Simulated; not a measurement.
# Amorphous C: valence band and core levels, part 2 of 6

How wide do site differences make the core lines of amorphous C?

DFT, PBEsol, plane-wave PAW, default files, scalar-relativistic.

So far. Step 2 (Dynamics at 3500 K): Beyond half the shortest lattice vector, 3.3 Å, g(r) counts periodic images.

## Step 3: Dynamics at 1925 K

A short run with the thermostat set to 1925 K, starting from rest and too brief to equilibrate, lets it settle further; the cutoff and mesh are cut down, since only a plausible structure is wanted.

Input file input.yaml:

```yaml
crystal:
  lattice:
    - [6.5121219206, 0.0, 0.0]
    - [0.0, 6.5121219206, 0.0]
    - [0.0, 0.0, 6.5121219206]
  atoms:
    - { symbol: C, position: [0.3238463703, 0.3095674254, 0.8306156385] }
    - { symbol: C, position: [0.1606338614, 0.6006481641, 0.710446729] }
    - { symbol: C, position: [0.1009003543, -0.0155916887, 0.2481473769] }
    - { symbol: C, position: [0.4536429522, 0.2888424504, 0.0498964384] }
    - { symbol: C, position: [0.3106878807, 0.5775846065, 0.5393880253] }
    - { symbol: C, position: [0.7009731334, 0.9508963108, 0.721400411] }
    - { symbol: C, position: [0.4276822615, -0.0874283957, 0.3732949632] }
    - { symbol: C, position: [0.3822552886, 0.7833557236, 0.5315304836] }
    - { symbol: C, position: [0.723915726, 0.0352027479, 0.1789220066] }
    - { symbol: C, position: [0.1808088244, 0.8208460412, 0.6710540384] }
    - { symbol: C, position: [0.5810052515, 0.4657177423, 0.3597153318] }
    - { symbol: C, position: [0.4661823262, 0.6883706925, 0.8747756628] }
    - { symbol: C, position: [0.9903167117, 0.4432568267, 0.6742364803] }
    - { symbol: C, position: [0.3228552437, 0.3365755114, 0.2380642976] }
    - { symbol: C, position: [0.5165961258, 0.8295788856, 0.7286416629] }
    - { symbol: C, position: [0.1115515682, 0.1614472969, 0.8045021542] }
    - { symbol: C, position: [0.0719488208, -0.0487695949, 0.7555308474] }
    - { symbol: C, position: [-0.0490398567, 0.446409761, 0.4223525987] }
    - { symbol: C, position: [0.6186310773, 0.8624485463, 0.3135477066] }
    - { symbol: C, position: [-0.14864248, 0.3516260821, 0.0789222679] }
    - { symbol: C, position: [0.8025553565, 0.4297884538, 0.2811964394] }
    - { symbol: C, position: [0.7105212753, 0.1645419684, 0.766909125] }
    - { symbol: C, position: [0.938077508, 0.1082531832, 0.2159250893] }
    - { symbol: C, position: [0.6564698205, 0.6814485504, 0.0053873236] }
    - { symbol: C, position: [0.882580821, 0.8100618629, 0.7888716092] }
    - { symbol: C, position: [0.6939768124, 0.2160835771, 0.035385051] }
    - { symbol: C, position: [0.9281242608, 0.2947977771, 0.817982218] }
    - { symbol: C, position: [0.1636494533, 0.6190122294, 0.1315984868] }
    - { symbol: C, position: [0.4596492706, 0.4221304762, 0.5499376548] }
    - { symbol: C, position: [0.6365645875, 0.6557051352, 0.2428343168] }
    - { symbol: C, position: [0.5046237454, 0.2874923424, 0.6864152307] }
    - { symbol: C, position: [0.2720936585, 0.5495558201, 0.9049424912] }
    - { symbol: C, position: [0.8559984931, 0.7758170992, 1.001247802] }
    - { symbol: C, position: [0.1642446715, 0.4881238467, 0.3142098394] }
    - { symbol: C, position: [0.2897831653, 0.0928729418, 0.28655433] }
    - { symbol: C, position: [0.0621132215, 0.8135120039, 0.1456623272] }
kpoints:
  mp_grid: { grid: [1, 1, 1] }
scf:
  occupations: { method: fermi_dirac, width: 0.1 }
  n_extra_bands: 24
hamiltonian:
  xc: pbesol
  pseudopotentials: { kind: paw }
output:
  forces: true
basis:
  ecutwfc: 320
md:
  timestep: 1.5
  n_steps: 120
  ensemble: nvt_langevin
  temperature: 1925
  seed: 1
```

Run with:

```
> dft run input.yaml --threads 8 --pin off --max-ram 40960MiB --backend cuda --events-out ev --progress --plain --runs-dir out
```

Numbers of over 12 decimals in the logs are rounded to 6 here.

Output:

```text
[...]
Crystal: 36 atoms, lattice volume = 276.164 Å³
Basis set: ecut = 320 eV, 3695 PW (Γ), exchange–correlation on 80×80×80 points (8 copies of the dense FFT grid, shifted against one another)
Bands: 96, of which v1, the nominal top of the filled ones, is band 72 counted from 1 (71 counted from 0)
Symmetry: 1 space group operations
k-points: 1
[...]
SCF iter   1: F=—  HF=-8835.702185 eV  |F-HF|=—  |Δ(HF+E_count)|=         —  Δρ=2.52e-2  dr2=2.05e0  ethr=1.77e-3  ⟨swp⟩=6.0  Hψ=428  notcnv=0  defer=6
[...]
SCF iter   2: F=—  HF=-8836.191805 eV  |F-HF|=—  |Δ(HF+E_count)|=   4.90e-1  Δρ=3.07e-2  dr2=5.69e0  ethr=1.42e-3  ⟨swp⟩=3.0  Hψ=201  notcnv=0  defer=9  recentre
[...]
SCF iter  11: F=-8835.272144 eV  HF=-8835.272144 eV  |F-HF|=1.30e-9  |Δ(HF+E_count)|=   2.14e-9  Δρ=1.26e-6  dr2=3.35e-9  ethr=2.50e-11  ⟨swp⟩=4.0  Hψ=285  notcnv=0
SCF 1 converged in 11 iterations: F = -8835.272144 eV  dr2 = 3.35e-9
[...]
md step     0: t =     0.00 fs  T =     0.0 K  F+E_penalty+E_count = -8835.27214437 eV  E_kin = 0.000000 eV  (11 SCF iters)
[...]
SCF 2 converged in 8 iterations: F = -8836.119630 eV  dr2 = 7.68e-9
[...]
md step     1: t =     1.50 fs  T =   231.7 K  F+E_penalty+E_count = -8836.11963048 eV  E_kin = 1.077971 eV  (8 SCF iters)
[...]
SCF 3 converged in 8 iterations: F = -8838.242420 eV  dr2 = 3.42e-8
[...]
md step     2: t =     3.00 fs  T =   732.3 K  F+E_penalty+E_count = -8838.24242039 eV  E_kin = 3.407749 eV  (8 SCF iters)
[... from here on, the SCF cycles and remarks between the steps are left out ...]
md step     4: t =     6.00 fs  T =  1646.6 K  F+E_penalty+E_count = -8842.86359739 eV  E_kin = 7.662077 eV  (9 SCF iters)
md step     7: t =    10.50 fs  T =  2109.7 K  F+E_penalty+E_count = -8844.44763581 eV  E_kin = 9.817179 eV  (9 SCF iters)
md step    10: t =    15.00 fs  T =  1806.0 K  F+E_penalty+E_count = -8843.25766481 eV  E_kin = 8.404175 eV  (13 SCF iters)
md step    13: t =    19.50 fs  T =  1904.4 K  F+E_penalty+E_count = -8843.09899520 eV  E_kin = 8.861959 eV  (9 SCF iters)
md step    16: t =    24.00 fs  T =  1945.2 K  F+E_penalty+E_count = -8842.82901163 eV  E_kin = 9.051861 eV  (11 SCF iters)
md step    19: t =    28.50 fs  T =  1780.0 K  F+E_penalty+E_count = -8841.59818953 eV  E_kin = 8.283180 eV  (8 SCF iters)
md step    22: t =    33.00 fs  T =  1816.8 K  F+E_penalty+E_count = -8841.65819865 eV  E_kin = 8.454213 eV  (8 SCF iters)
md step    25: t =    37.50 fs  T =  1982.9 K  F+E_penalty+E_count = -8843.42111084 eV  E_kin = 9.227332 eV  (8 SCF iters)
md step    26: t =    39.00 fs  T =  2039.9 K  F+E_penalty+E_count = -8843.59901677 eV  E_kin = 9.492367 eV  (9 SCF iters)
md step    27: t =    40.50 fs  T =  1999.8 K  F+E_penalty+E_count = -8843.52227031 eV  E_kin = 9.305568 eV  (9 SCF iters)
md step    28: t =    42.00 fs  T =  1952.7 K  F+E_penalty+E_count = -8843.23531466 eV  E_kin = 9.086640 eV  (10 SCF iters)
md step    29: t =    43.50 fs  T =  1855.8 K  F+E_penalty+E_count = -8842.92781190 eV  E_kin = 8.635523 eV  (10 SCF iters)
md step    30: t =    45.00 fs  T =  1767.5 K  F+E_penalty+E_count = -8842.76069903 eV  E_kin = 8.225042 eV  (12 SCF iters)
md step    31: t =    46.50 fs  T =  1830.1 K  F+E_penalty+E_count = -8842.73074180 eV  E_kin = 8.515910 eV  (10 SCF iters)
md step    32: t =    48.00 fs  T =  1667.8 K  F+E_penalty+E_count = -8842.69818940 eV  E_kin = 7.760924 eV  (10 SCF iters)
md step    33: t =    49.50 fs  T =  1669.3 K  F+E_penalty+E_count = -8842.65712251 eV  E_kin = 7.767924 eV  (10 SCF iters)
md step    34: t =    51.00 fs  T =  1611.3 K  F+E_penalty+E_count = -8842.67121074 eV  E_kin = 7.497755 eV  (10 SCF iters)
md step    35: t =    52.50 fs  T =  1679.0 K  F+E_penalty+E_count = -8842.78342681 eV  E_kin = 7.812959 eV  (9 SCF iters)
md step    36: t =    54.00 fs  T =  1745.4 K  F+E_penalty+E_count = -8842.80332856 eV  E_kin = 8.122195 eV  (9 SCF iters)
md step    37: t =    55.50 fs  T =  1671.0 K  F+E_penalty+E_count = -8842.56327693 eV  E_kin = 7.775931 eV  (9 SCF iters)
md step    38: t =    57.00 fs  T =  1616.0 K  F+E_penalty+E_count = -8842.26564730 eV  E_kin = 7.519730 eV  (9 SCF iters)
md step    39: t =    58.50 fs  T =  1568.0 K  F+E_penalty+E_count = -8842.11219864 eV  E_kin = 7.296597 eV  (8 SCF iters)
md step    40: t =    60.00 fs  T =  1622.9 K  F+E_penalty+E_count = -8842.19711802 eV  E_kin = 7.551807 eV  (9 SCF iters)
md step    41: t =    61.50 fs  T =  1611.7 K  F+E_penalty+E_count = -8842.47237264 eV  E_kin = 7.499629 eV  (8 SCF iters)
md step    42: t =    63.00 fs  T =  1633.4 K  F+E_penalty+E_count = -8842.86371292 eV  E_kin = 7.600923 eV  (8 SCF iters)
md step    43: t =    64.50 fs  T =  1732.9 K  F+E_penalty+E_count = -8843.36709573 eV  E_kin = 8.063833 eV  (8 SCF iters)
md step    44: t =    66.00 fs  T =  1785.6 K  F+E_penalty+E_count = -8844.02872929 eV  E_kin = 8.309073 eV  (8 SCF iters)
md step    45: t =    67.50 fs  T =  1989.0 K  F+E_penalty+E_count = -8844.63413816 eV  E_kin = 9.255357 eV  (8 SCF iters)
md step    46: t =    69.00 fs  T =  2027.3 K  F+E_penalty+E_count = -8844.79920206 eV  E_kin = 9.433586 eV  (8 SCF iters)
[...]
SCF iter   1: F=—  HF=-8844.376737 eV  |F-HF|=—  |Δ(HF+E_count)|=         —  Δρ=1.96e-3  dr2=7.86e-3  ethr=4.76e-5  ⟨swp⟩=5.0  Hψ=283  notcnv=0  defer=11
[...]
SCF iter   7: F=-8844.374175 eV  HF=-8844.374175 eV  |F-HF|=6.52e-9  |Δ(HF+E_count)|=   3.04e-8  Δρ=2.69e-6  dr2=2.92e-8  ethr=2.50e-11  ⟨swp⟩=4.0  Hψ=317  notcnv=0
SCF 48 converged in 7 iterations: F = -8844.374175 eV  dr2 = 2.92e-8
[...]
md step    47: t =    70.50 fs  T =  1876.0 K  F+E_penalty+E_count = -8844.37417504 eV  E_kin = 8.729476 eV  (7 SCF iters)
[...]
SCF iter   1: F=—  HF=-8843.575410 eV  |F-HF|=—  |Δ(HF+E_count)|=         —  Δρ=1.98e-3  dr2=8.99e-3  ethr=5.46e-5  ⟨swp⟩=4.0  Hψ=263  notcnv=0  defer=11
[...]
SCF iter   2: F=—  HF=-8843.575414 eV  |F-HF|=—  |Δ(HF+E_count)|=   3.86e-6  Δρ=1.55e-3  dr2=1.32e-2  ethr=6.24e-6  ⟨swp⟩=2.0  Hψ=182  notcnv=0  defer=11
[...]
SCF iter   3: F=—  HF=-8843.572365 eV  |F-HF|=—  |Δ(HF+E_count)|=   3.05e-3  Δρ=3.31e-4  dr2=1.31e-4  ethr=6.24e-6  ⟨swp⟩=2.0  Hψ=137  notcnv=0  defer=11
[...]
SCF iter   5: F=—  HF=-8843.571933 eV  |F-HF|=—  |Δ(HF+E_count)|=   6.18e-4  Δρ=2.00e-5  dr2=1.57e-6  ethr=1.21e-8  ⟨swp⟩=2.0  Hψ=123  notcnv=0  defer=11
```

Wall time 20 s (1 × NVIDIA GB200 with 8 threads of Arm Neoverse V2, shared host); peak memory 1 GiB.

The trajectory, sampled:

| time (fs) | T (K) | potential (meV/atom) |
| --- | --- | --- |
| 0.0 | 0 | 0.0 |
| 12.0 | 1965 | -243.3 |
| 24.0 | 1945 | -209.9 |
| 36.0 | 1968 | -214.8 |
| 48.0 | 1668 | -206.3 |
| 60.0 | 1623 | -192.4 |
| 72.0 | 1721 | -230.5 |
| 84.0 | 1721 | -243.5 |
| 96.0 | 1562 | -198.6 |
| 108.0 | 1863 | -222.7 |
| 120.0 | 1477 | -177.0 |
| 132.0 | 1969 | -217.0 |
| 144.0 | 1788 | -207.7 |
| 156.0 | 1959 | -209.9 |
| 168.0 | 1480 | -178.4 |
| 180.0 | 1714 | -206.0 |

Mean square displacement at the end: C 0.18 Å².

Positions (Å) and forces (eV/Å) at 180.0 fs:

```xyz
36
Lattice="6.512 0.000 0.000 0.000 6.512 0.000 0.000 0.000 6.512" Properties=species:S:1:pos:R:3:forces:R:3 pbc="T T T"
C     1.761    1.727    5.861   -0.164    0.948    0.876
C     1.055    3.841    4.782   -0.092   -2.251    1.019
C     0.591   -0.335    1.163    2.155    1.805    3.854
C     2.501    1.316    0.605    0.353   -2.507    2.251
C     1.913    3.595    3.626   -1.218   -0.157   -4.011
C     4.151    6.216    4.835    2.017   -0.241    0.264
C     2.769   -0.740    2.441    1.483    1.367   -3.881
C     2.079    4.964    3.225   -1.758    0.051    5.515
C     4.789   -0.558    0.852   -0.821    2.564   -1.494
C     1.476    5.304    4.744    0.706    2.967   -1.800
C     3.608    2.849    2.341   -1.554   -5.229    4.244
C     3.259    3.872    5.780    0.153    4.156    0.090
C     6.440    2.968    4.292   -3.890   -0.535    0.469
C     2.313    1.995    1.917   -0.525    0.894   -0.116
C     3.074    5.331    5.184   -1.764   -3.092    0.655
C     0.241    1.119    5.519    4.502   -1.481   -1.814
C     0.386   -0.254    4.985   -3.373    3.226    0.367
C    -0.261    2.765    2.900    0.719    0.390   -0.415
C     3.978    5.293    1.899    1.863   -0.816   -2.157
C    -1.355    1.567    1.132   -0.633   -4.069   -1.730
C     5.032    2.447    2.117    2.850    1.583    4.700
C     4.222    1.177    5.239   -0.839    0.071    1.822
C     5.911    0.319    1.258   -3.192    2.592   -0.984
C     4.539    3.754   -0.006   -2.520   -0.173    1.543
C     5.505    5.693    4.953   -0.370   -1.895    1.185
C     3.945    1.053    0.407    2.915   -1.731   -2.537
C     5.643    1.972    5.193    0.068    1.019   -0.069
C     1.182    3.821    0.747   -1.922    2.190    2.801
C     2.771    2.492    3.788    3.472    1.991   -4.316
C     4.111    3.919    1.623    0.586    1.840   -2.804
C     2.905    1.826    4.937    1.500   -1.613   -2.258
C     1.812    3.347    6.084   -0.474   -2.085   -1.330
C     5.437    4.849    6.232    1.503    2.183    2.559
C     1.243    3.079    2.179   -1.438   -0.418   -0.973
C     2.005    0.124    1.584   -1.675    2.259   -0.086
C     0.293    4.996    0.605    1.379   -5.800   -1.441
```

The pair distribution g(r), C–C has structure finer than the step of the table below, so its rows give means over 0.2 Å, whole bins alone (the curve runs from 0.0285 to 4.53 Å). Peaks (Å: height): 1.45: 3.38, 2.54: 1.70, 3.85: 1.27.

From the last frames. The pair distribution g(r), C–C by r; means over each step:

```csv
r (Å),"pair distribution g(r), C–C"
1.0,0
1.2,0.154
1.4,2.14
1.6,1.88
1.8,0.331
2.0,0.157
2.2,0.417
2.4,1.20
2.6,1.62
2.8,1.14
3.0,0.797
3.2,0.897
3.4,0.995
3.6,0.943
3.8,1.15
4.0,1.12
4.2,0.948
4.4,0.966
```

Beyond half the shortest lattice vector, 3.3 Å, g(r) counts periodic images.

This step gave:

- free energy: -8842.6892 eV
- energy at zero smearing: -8842.6682 eV
- smearing term TS: 0.04214 eV
- Fermi energy: 8.891 eV
- gap by band count: 0.8248 eV

(Part 2 of 6 ends here.)

[Logs are printed without paths, hosts, clocks, repeated set-up lines and the standing remarks that a program may print on its own settings, such as how far it seeks lower states.]

[Hosts, paths, dates, database ids (printed as entryN), source tags and the programs' standing remarks are cut or masked in the printed files.]

[Maps of the electrostatic potential energy from the program leave out the sawtooth potential of an applied field or a dipole correction, so their vacuum need not be flat; work functions include it.]
